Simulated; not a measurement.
# Cost against accuracy in the optics of TiSe2 (model structure)

Settings are changed, step by step, from a base run on TiSe2 (model structure). The structure is a model built here, which may or may not match a known phase.

Program: an electronic-structure code. Level of theory: DFT, PBE, plane-wave PAW, default files, scalar-relativistic, independent-particle optical response without local fields. Results are calculated unless marked as measured.

Most raw output is cut from this account.

## (1) The starting structure

The cell holds 6 atoms: 4 Se and 2 Ti. Cell: a = 3.536 Å, b = 3.536 Å, c = 42.258 Å, α = 90.0°, β = 90.0°, γ = 120.0°. A layer of TiSe2 put 3.1 Å above a layer of TiSe2 on their mean lattice constant, shifted by (0.000, 0.000) and turned by 180 degrees. Vacuum lies along c. The height across the vacuum is the one that the program set for its solve, not the one typed.

## (2) Relaxation

The structure was built or cut out here, so it is relaxed before any spectrum is computed.

This step: DFT, PBE, plane-wave PAW, default files, scalar-relativistic, relaxation.

The input, input.yaml:

```yaml
crystal:
  lattice:
    - [3.536, 0.0, 0.0]
    - [-1.768, 3.06226583, 0.0]
    - [0.0, 0.0, 25.2288832]
  atoms:
    - { symbol: Se, position: [0.0, 0.0, 0.43856248] }
    - { symbol: Se, position: [0.66666667, 0.33333333, 0.31709687] }
    - { symbol: Se, position: [0.0, 0.0, 0.68290313] }
    - { symbol: Se, position: [0.33333333, 0.66666667, 0.56143752] }
    - { symbol: Ti, position: [0.33333333, 0.66666667, 0.37782968] }
    - { symbol: Ti, position: [0.66666667, 0.33333333, 0.62217032] }
  periodic: [true, true, false]
kpoints:
  mp_grid: { grid: [9, 9, 1] }
scf:
  occupations: { method: fermi_dirac, width: 0.05 }
hamiltonian:
  xc: pbe
  pseudopotentials: { kind: paw }
  dispersion: d3bj
output:
  forces: true
  stress: true
relax:
  f_tol: 0.02
  max_steps: 50
  cell: {}
```

On the command line:

```sh
$ dft run input.yaml --threads 4 --pin off --max-ram 8192MiB --backend cpu --events-out ev --progress --plain --runs-dir out
```

Elapsed: 59 s, on 4 threads of Intel Xeon Platinum 8175M at 2.50GHz (Skylake/Cascade Lake), shared host; peak memory 1 GiB.

With the open boundary the program solves in a cell lengthened to 42.3 Å along the normal; volumes below are of that cell.

Relaxation path:

| step | energy less that of the first step (eV) | largest force component (eV/Å) | volume (Å³) |
| --- | --- | --- | --- |
| 1 | 0.0000 | 0.1122 | 457.57 |
| 2 | -0.0004 | 0.3952 | 440.09 |
| 3 | -0.0284 | 0.0668 | 445.66 |
| 4 | -0.0300 | 0.0372 | 444.30 |
| 5 | -0.0302 | 0.0136 | 444.09 |
| 6* | -0.0298 | 0.0136 | 444.09 |

Relaxation steps marked * repeat the geometry before them on a plane-wave basis chosen anew for their cell, so energy and pressure can jump there. Relaxation step 2 was tried and not accepted.

Forces are held to the 6 operations that the run works with; a distortion that breaks them can't arise in this run.

```
cell as run  before  after  change
      a (Å)   3.536  3.484  -1.5 %
      b (Å)   3.536  3.484  -1.5 %
```

The atoms that moved most (Å, along periodic axes as changes of fractional coordinates times the final cell, across vacuum about the mean position):

| atom | dx | dy | dz | length |
| --- | --- | --- | --- | --- |
| Se1 | 0.000 | 0.000 | 0.078 | 0.078 |
| Se4 | 0.000 | 0.000 | -0.075 | 0.075 |
| Ti6 | 0.000 | 0.000 | -0.055 | 0.055 |
| Ti5 | 0.000 | 0.000 | 0.052 | 0.052 |
| Se2 | 0.000 | 0.000 | 0.021 | 0.021 |
| Se3 | 0.000 | 0.000 | -0.020 | 0.020 |

Final coordinates:

```cif
data_structure
_symmetry_space_group_name_H-M 'P 1'
_symmetry_Int_Tables_number 1
_cell_length_a 3.4835
_cell_length_b 3.4835
_cell_length_c 42.2578
_cell_angle_alpha 90.000
_cell_angle_beta 90.000
_cell_angle_gamma 120.000
_cell_volume 444.09
loop_
_atom_site_label
_atom_site_type_symbol
_atom_site_fract_x
_atom_site_fract_y
_atom_site_fract_z
_atom_site_occupancy
Se1 Se 0.00000 0.00000 0.26368 1
Se2 Se 0.66667 0.33333 0.18981 1
Se3 Se 0.00000 0.00000 0.40724 1
Se4 Se 0.33333 0.66667 0.33341 1
Ti5 Ti 0.33333 0.66667 0.22680 1
Ti6 Ti 0.66667 0.33333 0.37014 1
```

The relaxation ends with a largest force component of 0.014 eV/Å.

## (3) Spectrum

The spectrum is a sum over vertical transitions between filled and empty bands at the fixed density, so many empty bands are needed.

This step: DFT, PBE, plane-wave PAW, default files, scalar-relativistic, independent-particle optical response without local fields.

The input, input.yaml:

```yaml
crystal:
  lattice:
    - [3.4835144184, 0.0, 0.0]
    - [-1.7417572092, 3.0168119808, 0.0]
    - [0.0, 0.0, 42.2577668147]
  atoms:
    - { symbol: Se, position: [0.0, 0.0, 0.2636810503] }
    - { symbol: Se, position: [0.6666666667, 0.3333333333, 0.1898125554] }
    - { symbol: Se, position: [0.0, 0.0, 0.4072361577] }
    - { symbol: Se, position: [0.3333333333, 0.6666666667, 0.333405415] }
    - { symbol: Ti, position: [0.3333333333, 0.6666666667, 0.2267955938] }
    - { symbol: Ti, position: [0.6666666667, 0.3333333333, 0.3701399658] }
  periodic: [true, true, false]
kpoints:
  mp_grid: { grid: [12, 12, 1] }
scf:
  occupations: { method: fermi_dirac, width: 0.1 }
hamiltonian:
  xc: pbe
  pseudopotentials: { kind: paw }
output:
  optics:
    e_range: [0, 12]
    de: 0.05
    sigma: 0.05
    drude_damping: 0.1
    nscf_kmesh: { grid: [18, 18, 1] }
    bands: { spectra_wanted_up_to: 12 }
```

The job ended after 7.8 min (4 threads; peak memory 2.8 GiB; 23 min of CPU time).

This step gave:

| Item | Value |
| --- | --- |
| strongest absorbance peak | 1.115 eV |
| peak absorbance | 27.91 % |
| bands summed | 121 |
| spectra valid up to | 20.03 eV |
| program's estimate of the k-sum error in Im epsilon | 0.16 % |
| electrons in the f-sum | 38.63 |

The absorbance of the free sheet, E ∥ x or y has structure finer than the step of the table below, so its rows give means over 0.5 eV, whole bins alone (the curve runs from 0.3 to 12 eV). Peaks (eV: height): 1.10: 27.8, 2.60: 14.4, 3.80: 27.5, 4.75: 24.1, 5.50: 17.7, 7.90: 17.9, 9.85: 23.8.

Table of absorbance of the free sheet, E ∥ x or y by photon energy; means over each step:

```
photon energy (eV)  absorbance of the free sheet, E ∥ x or y (%)
               1.0                                          20.3
               1.5                                          12.0
               2.0                                          6.38
               2.5                                          11.4
               3.0                                          11.6
               3.5                                          20.1
               4.0                                          23.1
               4.5                                          20.6
               5.0                                          19.0
               5.5                                          15.3
               6.0                                          9.53
               6.5                                          7.46
               7.0                                          6.34
               7.5                                          12.5
               8.0                                          16.4
               8.5                                          20.0
               9.0                                          21.9
               9.5                                          23.0
              10.0                                          21.9
              10.5                                          20.8
              11.0                                          18.7
              11.5                                          17.0
```

## (4) Line width, 0.3 eV

The broadening is typed; it stands in for lifetimes and for the finite mesh, and it sets peak heights.

Changes to input.yaml since step 3:

```diff
@@ -24,3 +24,3 @@
     de: 0.05
-    sigma: 0.05
+    sigma: 0.3
     drude_damping: 0.1
```

It took 5.3 min on 4 threads; peak memory 2.9 GiB; 17 min of CPU time.

Numbers from this step:

| Quantity | Value |
| --- | --- |
| strongest absorbance peak | 3.819 eV |
| peak absorbance | 24.09 % |
| bands summed | 128 |
| spectra valid up to | 20.65 eV |
| program's estimate of the k-sum error in Im epsilon | 0.17 % |
| electrons in the f-sum | 38.97 |

The absorbance of the free sheet has structure finer than the step of the table below, so its rows give means over 0.25 eV, whole bins alone (the curve runs from 0.3 to 12 eV). Peaks (eV: height): base run 1.100: 27.8, 2.600: 14.4, 3.800: 27.5, 4.750: 24.1, 5.500: 17.7, 7.900: 17.9, 9.850: 23.8; line width, 0.3 eV 1.150: 21.3, 3.800: 24.1, 9.450: 23.1.

The runs together. Absorbance of the free sheet against photon energy; means over each step:

```csv
photon energy (eV),base run (%),"line width, 0.3 eV (%)"
0.50,4.94,6.91
0.75,8.39,10.5
1.00,22.1,18.4
1.25,22.2,20.3
1.50,11.0,14.5
1.75,7.39,9.01
2.00,6.21,7.12
2.25,6.96,8.15
2.50,12.1,10.8
2.75,12.8,12.1
3.00,10.8,12.3
3.25,13.6,15.0
3.50,20.6,20.1
3.75,26.0,23.6
4.00,22.7,22.9
4.25,19.1,20.7
4.50,20.4,20.8
4.75,23.2,21.3
5.00,19.1,19.3
5.25,14.5,16.5
5.50,16.7,15.0
5.75,11.8,12.7
6.00,9.59,10.1
6.25,8.67,8.58
6.50,6.88,7.46
6.75,6.83,6.70
7.00,5.95,6.77
7.25,7.61,8.69
7.50,12.7,12.5
7.75,17.2,15.6
8.00,15.7,16.6
8.25,17.7,17.7
8.50,19.7,19.6
8.75,20.8,20.9
9.00,22.4,22.0
9.25,22.9,22.9
9.50,23.4,23.0
9.75,22.7,22.7
10.00,22.2,21.9
10.25,20.3,21.1
10.50,21.3,20.6
10.75,19.2,19.6
11.00,18.5,18.7
11.25,18.8,18.1
11.50,16.0,17.1
11.75,17.1,16.4
```

The strongest peak, at 1.12 eV before, now lies at 3.82 eV (another peak of like height takes the lead), in 68 % of the base run's time.

## (5) Another setting tried

In this try the input is made faulty on purpose, to show what that does.

Changes to input.yaml since step 4:

```diff
@@ -17,2 +17,3 @@
   occupations: { method: fermi_dirac, width: 0.1 }
+  max_iter: 60
 hamiltonian:
@@ -24,5 +25,6 @@
     de: 0.05
-    sigma: 0.3
+    sigma: 0.05
     drude_damping: 0.1
-    nscf_kmesh: { grid: [18, 18, 1] }
+    nscf_kmesh: { grid: [1, 1, 1] }
     bands: { spectra_wanted_up_to: 12 }
+    kdotp_interpolation: "off"
```

Run time: 18 s. Hardware: 4 threads; peak memory 1.1 GiB.

The run finished. A setting was moved off its sound value on purpose, so it serves as a test and not as the result.

The fault put into the input: one k-point with the interpolation off (output.optics.kdotp_interpolation = "off" and output.optics.nscf_kmesh.grid = [1, 1, 1]).

The base run's input doesn't have this fault.

## (6) Sum at the mesh points, 16×16×1

How good is the plain sum over mesh points?

Changes to input.yaml since step 5:

```diff
@@ -17,3 +17,2 @@
   occupations: { method: fermi_dirac, width: 0.1 }
-  max_iter: 60
 hamiltonian:
@@ -27,4 +26,4 @@
     drude_damping: 0.1
-    nscf_kmesh: { grid: [1, 1, 1] }
+    nscf_kmesh: { grid: [16, 16, 1] }
+    kdotp_interpolation: "off"
     bands: { spectra_wanted_up_to: 12 }
-    kdotp_interpolation: "off"
```

The job ended after 2.1 min (4 threads; peak memory 2.5 GiB).

Numbers from this step:

| Item | Value |
| --- | --- |
| bands summed | 121 |
| spectra valid up to | 20.13 eV |
| electrons in the f-sum | 38.68 |

The sum runs over mesh points 0.13 Å⁻¹ apart with no interpolation, so peaks are partly noise of the mesh, and the Drude plasma energy, a sum over the Fermi surface, isn't converged.

The absorbance of the free sheet has structure finer than the step of the table below, so its rows give means over 0.5 eV, whole bins alone (the curve runs from 0.3 to 12 eV). Peaks (eV: height): base run 1.10: 27.8, 2.60: 14.4, 3.80: 27.5, 4.75: 24.1, 5.50: 17.7, 7.90: 17.9, 9.85: 23.8; sum at the mesh points, 16×16×1 1.00: 25.8, 3.90: 27.4, 4.55: 25.2, 8.75: 24.5, 9.20: 25.6, 9.45: 26.8, 9.80: 25.0.

The runs together. The absorbance of the free sheet by photon energy; means over each step:

```csv
photon energy (eV),base run (%),"sum at the mesh points, 16×16×1 (%)"
1.0,20.3,20.9
1.5,12.0,12.9
2.0,6.38,5.26
2.5,11.4,11.6
3.0,11.6,11.6
3.5,20.1,20.3
4.0,23.1,22.9
4.5,20.6,20.8
5.0,19.0,18.7
5.5,15.3,15.2
6.0,9.53,9.54
6.5,7.46,7.29
7.0,6.34,6.52
7.5,12.5,12.4
8.0,16.4,16.7
8.5,20.0,19.7
9.0,21.9,22.2
9.5,23.0,22.4
10.0,21.9,22.0
10.5,20.8,21.0
11.0,18.7,18.2
11.5,17.0,17.3
```

## (7) Functional PBEsol

Another local or semilocal functional on the same cell shows how much of the result is the choice of functional.

This step: DFT, PBEsol, plane-wave PAW, default files, scalar-relativistic, independent-particle optical response without local fields.

Changes to input.yaml since step 6:

```diff
@@ -18,3 +18,3 @@
 hamiltonian:
-  xc: pbe
+  xc: pbesol
   pseudopotentials: { kind: paw }
@@ -26,4 +26,3 @@
     drude_damping: 0.1
-    nscf_kmesh: { grid: [16, 16, 1] }
-    kdotp_interpolation: "off"
+    nscf_kmesh: { grid: [18, 18, 1] }
     bands: { spectra_wanted_up_to: 12 }
```

Wall time 9 min (4 threads); peak memory 2.9 GiB; 27 min of CPU time.

Numbers from this step:

* strongest absorbance peak: 1.084 eV
* peak absorbance: 27.75 %
* spectra valid up to: 20.06 eV
* program's estimate of the k-sum error in Im epsilon: 0.16 %
* electrons in the f-sum: 38.65

The absorbance of the free sheet has structure finer than the step of the table below, so its rows give means over 0.5 eV, whole bins alone (the curve runs from 0.3 to 12 eV). Peaks (eV: height): base run 1.10: 27.8, 2.60: 14.4, 3.80: 27.5, 4.75: 24.1, 5.50: 17.7, 7.90: 17.9, 9.85: 23.8; functional PBEsol 1.10: 27.7, 2.60: 14.8, 3.80: 27.4, 4.75: 24.2, 5.50: 17.7, 7.85: 18.8, 9.30: 23.9.

The runs together. Absorbance of the free sheet against photon energy; means over each step:

```
photon energy (eV)  base run (%)  functional PBEsol (%)
               1.0          20.3                   21.0
               1.5          12.0                   11.5
               2.0          6.38                   6.46
               2.5          11.4                   11.7
               3.0          11.6                   11.7
               3.5          20.1                   19.9
               4.0          23.1                   23.0
               4.5          20.6                   20.3
               5.0          19.0                   19.4
               5.5          15.3                   15.6
               6.0          9.53                   9.81
               6.5          7.46                   7.74
               7.0          6.34                   6.88
               7.5          12.5                   13.2
               8.0          16.4                   17.6
               8.5          20.0                   20.7
               9.0          21.9                   22.1
               9.5          23.0                   22.6
              10.0          21.9                   21.4
              10.5          20.8                   20.4
              11.0          18.7                   18.4
              11.5          17.0                   16.7
```

The strongest peak goes from 1.12 to 1.08 eV, at about the same cost.

## (8) Summary of results

* strongest absorbance peak: 1.12 eV
* peak absorbance: 27.9 %

In words: In the base run the highest peak of the absorbance, the carriers’ rise at the lowest energies apart, is 27.9 % of normally incident light, at 1.12 eV (E ∥ x, up to 12 eV). The carriers' damping of 0.1 eV is typed, not computed; it shapes the response at the lowest energies. The run has no spin polarisation; magnetic order or correlation, untested here, could change the spectrum. In the base run the cell is 42.3 Å high, and the in-plane polarisability is (ε − 1) times that height over 4π; a run in another cell uses its own height. The Fermi-Dirac width of 0.1 eV acts as an electron temperature of 1200 K in the carriers' term.

[Logs are printed without paths, hosts, clocks, repeated set-up lines and the standing remarks that a program may print on its own settings, such as how far it seeks lower states.]

[Hosts, paths, dates, database ids (printed as entryN), source tags and the programs' standing remarks are cut or masked in the printed files.]
